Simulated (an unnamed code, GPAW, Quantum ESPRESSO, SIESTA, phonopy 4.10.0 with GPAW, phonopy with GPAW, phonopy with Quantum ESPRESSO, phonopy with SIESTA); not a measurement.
# RbVSe3 (Pm-3m): frozen phonons in the unit cell, part 3 of 3

Aim: the zone-centre modes of RbVSe3 (Pm-3m) from the forces on displaced atoms, in more than one program.

Quantum ESPRESSO 7.5; DFT LDA, scalar-relativistic, plane waves, PseudoDojo norm-conserving pseudopotentials (first level; the others are named where they enter).

So far, highest optical zone-centre mode (no LO-TO term) (cm⁻¹): step 5 (from forces to phonons, Quantum ESPRESSO LDA (own cell)) 216; step 7 (force constants by phonopy, GPAW LDA) 214; step 10 (force constants by phonopy, SIESTA LDA SZP) 268.

The structure was built from a prototype and need not be the compound's stable phase.

**12. Forces on displaced atoms: a cutoff far too low**

One setting is spoiled on purpose, to see what the program and the frequencies make of it.

This step: DFT LDA, scalar-relativistic, plane waves, GPAW PAW setups (GPAW 26.7.0).

forces.py

```python
import os
import numpy as np
from ase.io import read, write
from gpaw import GPAW, PW, FermiDirac
from glob import glob
from ase.parallel import parprint, world

def calculator(label):
    return GPAW(mode=PW(120), xc='LDA', kpts={'size': (8, 8, 8), 'gamma': True}, occupations=FermiDirac(0.1),
                convergence={'forces': 1e-4, 'density': 1e-7}, maxiter=200, txt=label + '.txt')

forces = []
for name in sorted(glob('POSCAR-*')):
    atoms = read(name, format='vasp')
    atoms.calc = calculator(name.replace('POSCAR', 'disp'))
    forces.append(atoms.get_forces())
    parprint(name, 'energy', round(atoms.get_potential_energy(), 6), 'eV  largest force', round(float(abs(forces[-1]).max()), 5), 'eV/A', flush=True)
if world.rank == 0:
    np.save('forces.npy', np.array(forces))
```

POSCAR

```
Rb V  Se
 1.0000000000000000
     4.8364358999999988    0.0000000000000000    0.0000000000000000
     0.0000000000000000    4.8364358999999988    0.0000000000000000
     0.0000000000000000    0.0000000000000000    4.8364358999999988
 Rb  V   Se 
   1   1   3
Direct
  0.0000000000000000  0.0000000000000000  0.0000000000000000
  0.5000000000000000  0.5000000000000000  0.5000000000000000
  0.5000000000000000  0.5000000000000000  0.0000000000000000
  0.5000000000000000  0.0000000000000000  0.5000000000000000
  0.0000000000000000  0.5000000000000000  0.5000000000000000
```

displace.py

```python
import phonopy
from phonopy.interface.calculator import read_crystal_structure, write_supercells_with_displacements

cell, info = read_crystal_structure('POSCAR', interface_mode='vasp')
ph = phonopy.Phonopy(cell, supercell_matrix=[1, 1, 1], primitive_matrix='P')
ph.generate_displacements(distance=0.03)
write_supercells_with_displacements('vasp', ph.supercell, ph.supercells_with_displacements)
ph.save('phonopy_disp.yaml')
print(len(ph.supercells_with_displacements), 'displaced supercells of', len(ph.supercell), 'atoms')
```

The run is started by

```console
$ python displace.py
$ mpirun -n 4 gpaw python forces.py
```

The program printed:

```text
POSCAR-001 energy -16.066259 eV  largest force 0.09119 eV/A
POSCAR-002 energy -16.065147 eV  largest force 0.32949 eV/A
POSCAR-003 energy -16.063267 eV  largest force 0.37152 eV/A
```

The program raised no error, yet the settings are not those of a careful run.

The fault: a cutoff far too low.

The basis can't describe the potentials; the cutoff belongs at or above the value recommended for the files.

**13. Force constants by phonopy: a cutoff far too low**

phonons.py

```python
import numpy as np
import phonopy

ph = phonopy.load('phonopy_disp.yaml', produce_fc=False, is_nac=False)
f = np.load('forces.npy')
ph.forces = f - f.mean(axis=1, keepdims=True)
ph.produce_force_constants()
ph.symmetrize_force_constants()
ph.run_qpoints([[0, 0, 0]])
print('THz', np.round(ph.qpoints.frequencies[0], 3))
ph.set_irreps([0, 0, 0], degeneracy_tolerance=0.05)
ph.show_irreps()
```

The run is started by

```console
$ python phonons.py
```

The program printed:

```text
THz [-2.387 -2.387 -2.387  0.     0.     0.     2.522  2.522  2.522  3.424
  3.424  3.424  9.491  9.491  9.491]

-------------------------------
  Irreducible representations
-------------------------------
q-point: [0. 0. 0.]
Point group: m-3m
Point group at q-point: m-3m

Original rotation matrices:

     1         2         3         4         5         6
 --------  --------  --------  --------  --------  --------
  1  0  0  -1  0  0   0 -1  0   0  1  0  -1  0  0   1  0  0
  0  1  0   0 -1  0   1  0  0  -1  0  0   0 -1  0   0  1  0
  0  0  1   0  0 -1   0  0  1   0  0 -1   0  0  1   0  0 -1

     7         8         9        10        11        12
 --------  --------  --------  --------  --------  --------
[...]
13        14        15        16        17        18
 --------  --------  --------  --------  --------  --------
[...]
37        38        39        40        41        42
[...]
43        44        45        46        47        48
[...]
Transformation matrix:

 1.000  0.000  0.000
 0.000  1.000  0.000
[...]
C2        sgd       C3        S6        C4        S4
[...]
C3        S6        C2        sgd       C3        S6
[...]
C4        S4        C3        S6        C4        S4
[...]
C3        S6        C2        sgd       C3        S6
 --------  --------  --------  --------  --------  --------
[...]
C2        sgd       C3        S6        C4        S4
 --------  --------  --------  --------  --------  --------
[...]
0  0 -1   0  0  1   0  0 -1   0  0  1   0  0 -1   0  0  1
  0 -1  0   0  1  0  -1  0  0   1  0  0   0  1  0   0 -1  0

Character table:

  1 (  -2.387): T1u
    ( 3,   0.0) ( 3, 180.0) ( 1,   0.0) ( 1, 180.0) ( 1, 180.0) ( 1,   0.0)
    ( 1,   0.0) ( 1, 180.0) ( 1, 180.0) ( 1,   0.0) ( 1, 180.0) ( 1,   0.0)
    ( 1, 180.0) ( 1,   0.0) ( 1, 180.0) ( 1,   0.0) ( 0,   0.0) ( 0,   0.0)
[...]
4 (  -0.000): T1u
[...]
7 (   2.522): T2u
[...]
10 (   3.424): T1u
[...]
13 (   9.491): T1u
[...]
( 0,   0.0) ( 0,   0.0) ( 1, 180.0) ( 1,   0.0) ( 0,   0.0) ( 0,   0.0)
    ( 1, 180.0) ( 1,   0.0) ( 0,   0.0) ( 0,   0.0) ( 1,   0.0) ( 1, 180.0)
```

The run ended normally, but on settings that are not sound.

The fault: a cutoff far too low; the solved modes run from -80 to 317 cm⁻¹, where the sound run of this level has -84 to 214 cm⁻¹.

The basis can't describe the potentials; the cutoff belongs at or above the value recommended for the files.

**14. The ladder**

Results are set side by side.

Optical modes at the zone centre, no LO-TO term. Levels:

| level | volume (Å³/atom) | highest (cm⁻¹) | median (cm⁻¹) | lowest optical (cm⁻¹) | imaginary modes |
| --- | --- | --- | --- | --- | --- |
| Quantum ESPRESSO LDA PseudoDojo 78 (own cell) | 22.63 | 215.8 | 88.6 | -80.7 | 3 |
| GPAW LDA 600 | 22.63 | 213.8 | 88.9 | -84.3 | 3 |
| SIESTA LDA SZP | 22.63 | 267.7 | 105.7 | -46.7 | 3 |

The highest mode spans 213.8 to 267.7 cm⁻¹ over the rows.

**15. Results**

| Quantity | Value |
| --- | --- |
| space group after relaxation | Pm-3m |
| highest and lowest optical mode, Quantum ESPRESSO LDA PseudoDojo 78 (own cell) | 216 and -81 cm⁻¹ |
| highest and lowest optical mode, GPAW LDA 600 | 214 and -84 cm⁻¹ |
| highest and lowest optical mode, SIESTA LDA SZP | 268 and -47 cm⁻¹ |
| highest optical zone-centre mode (no LO-TO term) (first level) | 215.8 cm⁻¹ |

In words: With Quantum ESPRESSO LDA the optical modes of RbVSe3 at the zone centre run from 81i to 216 cm⁻¹, so the structure is a saddle point at this level. In the first level's cell, GPAW LDA 600 misses Quantum ESPRESSO LDA PseudoDojo 78 by 0.96 %, and SIESTA LDA SZP, the farthest, misses it by 15 % of its highest frequency (root mean square). GPAW LDA 600 and SIESTA LDA SZP stand 16 % apart by the same measure. Imaginary modes count as negative numbers here; near zero a small change of the force constants moves a frequency far, so these shares overstate differences in soft modes and another measure could rank the levels otherwise. Every level has imaginary modes at the zone centre, so this structure is a saddle point. These are harmonic frequencies at zero temperature: anharmonic shifts and linewidths and thermal expansion are left out. In a metal the frequencies hang on the k mesh and the smearing, most of all near Kohn anomalies. The runs are without spin polarisation, although the cell has an odd electron count or an open d or f shell, so a magnetic state was not tested. The unnamed code's run uses PAW files made for PBE under another functional. The structure is a hypothetical one, built on a prototype. The electrons are smeared by 0.1 eV in the forces, which acts like an electron temperature; in a metal or semimetal, modes can move by several per cent with it and with the k mesh.

[Host names and launcher messages were left out of these logs when they were recorded.]

[Logs are printed without paths, hosts, clocks, repeated set-up lines and the standing remarks that a program may print on its own settings, such as how far it seeks lower states.]

[Hosts, paths, dates, database ids (printed as entryN), source tags and the programs' standing remarks are cut or masked in the printed files.]
